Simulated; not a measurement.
# Settings and their price: random alloy of the polar orthorhombic (Pca2_1) HfO2 with Si on Hf sites line, x = 0.0312 (96 atoms)

The cell holds 96 atoms: 31 Hf, 64 O and 1 Si. Its edges and angles: a = 10.517 Å, b = 10.078 Å, c = 10.138 Å, α = 90.0°, β = 90.0°, γ = 90.0°. It derives from HfO2 (polar orthorhombic (Pca2_1) HfO2 with Si on Hf sites) and SiO2, repeated 2×2×2. Polar orthorhombic (Pca2_1) HfO2 with Si on Hf sites: 96 atoms, 1 of 32 Hf sites given to Si at random, cell and internal coordinates interpolated linearly between the end members (Vegard's rule); not relaxed, displaced by a Gaussian of 0.02 Å. Lattice constants are starting values near those of PBE.

Geometry: as in the input.

Reference run: Kohn-Sham DFT, PBE, PAW (set soft_2), plane waves, cutoff 420 eV, Γ point, gaussian smearing of 0.05 eV.

| Property | Result |
| --- | --- |
| r.m.s. force component | 0.5657 eV/Å |
| pressure | 3.988 GPa |
| gap (highest filled to lowest empty level) | 2.568 eV |
| SCF cycles | 10 |
| time | 51 s on 4 threads of Arm Neoverse V1, shared host |

Q: Estimate how much each variant changes the results, and its time and memory.
- functional HSE06
- functional r2SCAN (500 eV)
- functional LDA
- functional PBEsol

Differences are against the plane-wave reference (Kohn-Sham DFT, PBE, PAW (set soft_2), plane waves), whose r.m.s. force component is 0.566 eV/Å. Times are for 4 threads of Arm Neoverse V1, shared host. The reference's time includes grids, which some other runs skip.

```csv
run,"Δ force, r.m.s. (meV/Å)",share of r.m.s. force (%),Δ pressure (GPa),Δ gap (eV),cycles,time,host memory (GiB)
reference,-,-,-,-,10,51 s,2.1
functional HSE06,68.4,12.1,-5.96,1.49,25,15 min,5.7
functional r2SCAN (500 eV),37.2,6.57,-5.81,0.536,10,82 s,3.7
functional LDA,66.8,11.8,-14.0,-0.0912,10,45 s,2.0
functional PBEsol,35.7,6.31,-7.65,-0.0237,10,47 s,2.1
```

Among the changes of functional, dispersion, potentials or spin set against this reference, functional HSE06 moves the forces most, by 68 meV/Å r.m.s. (12 %). The gap changes by +1.49 eV with HSE06. 

[Logs are printed without paths, hosts, clocks, repeated set-up lines and the standing remarks that a program may print on its own settings, such as how far it seeks lower states.]

[Hosts, paths, dates, database ids (printed as entryN), source tags and the programs' standing remarks are cut or masked in the printed files.]
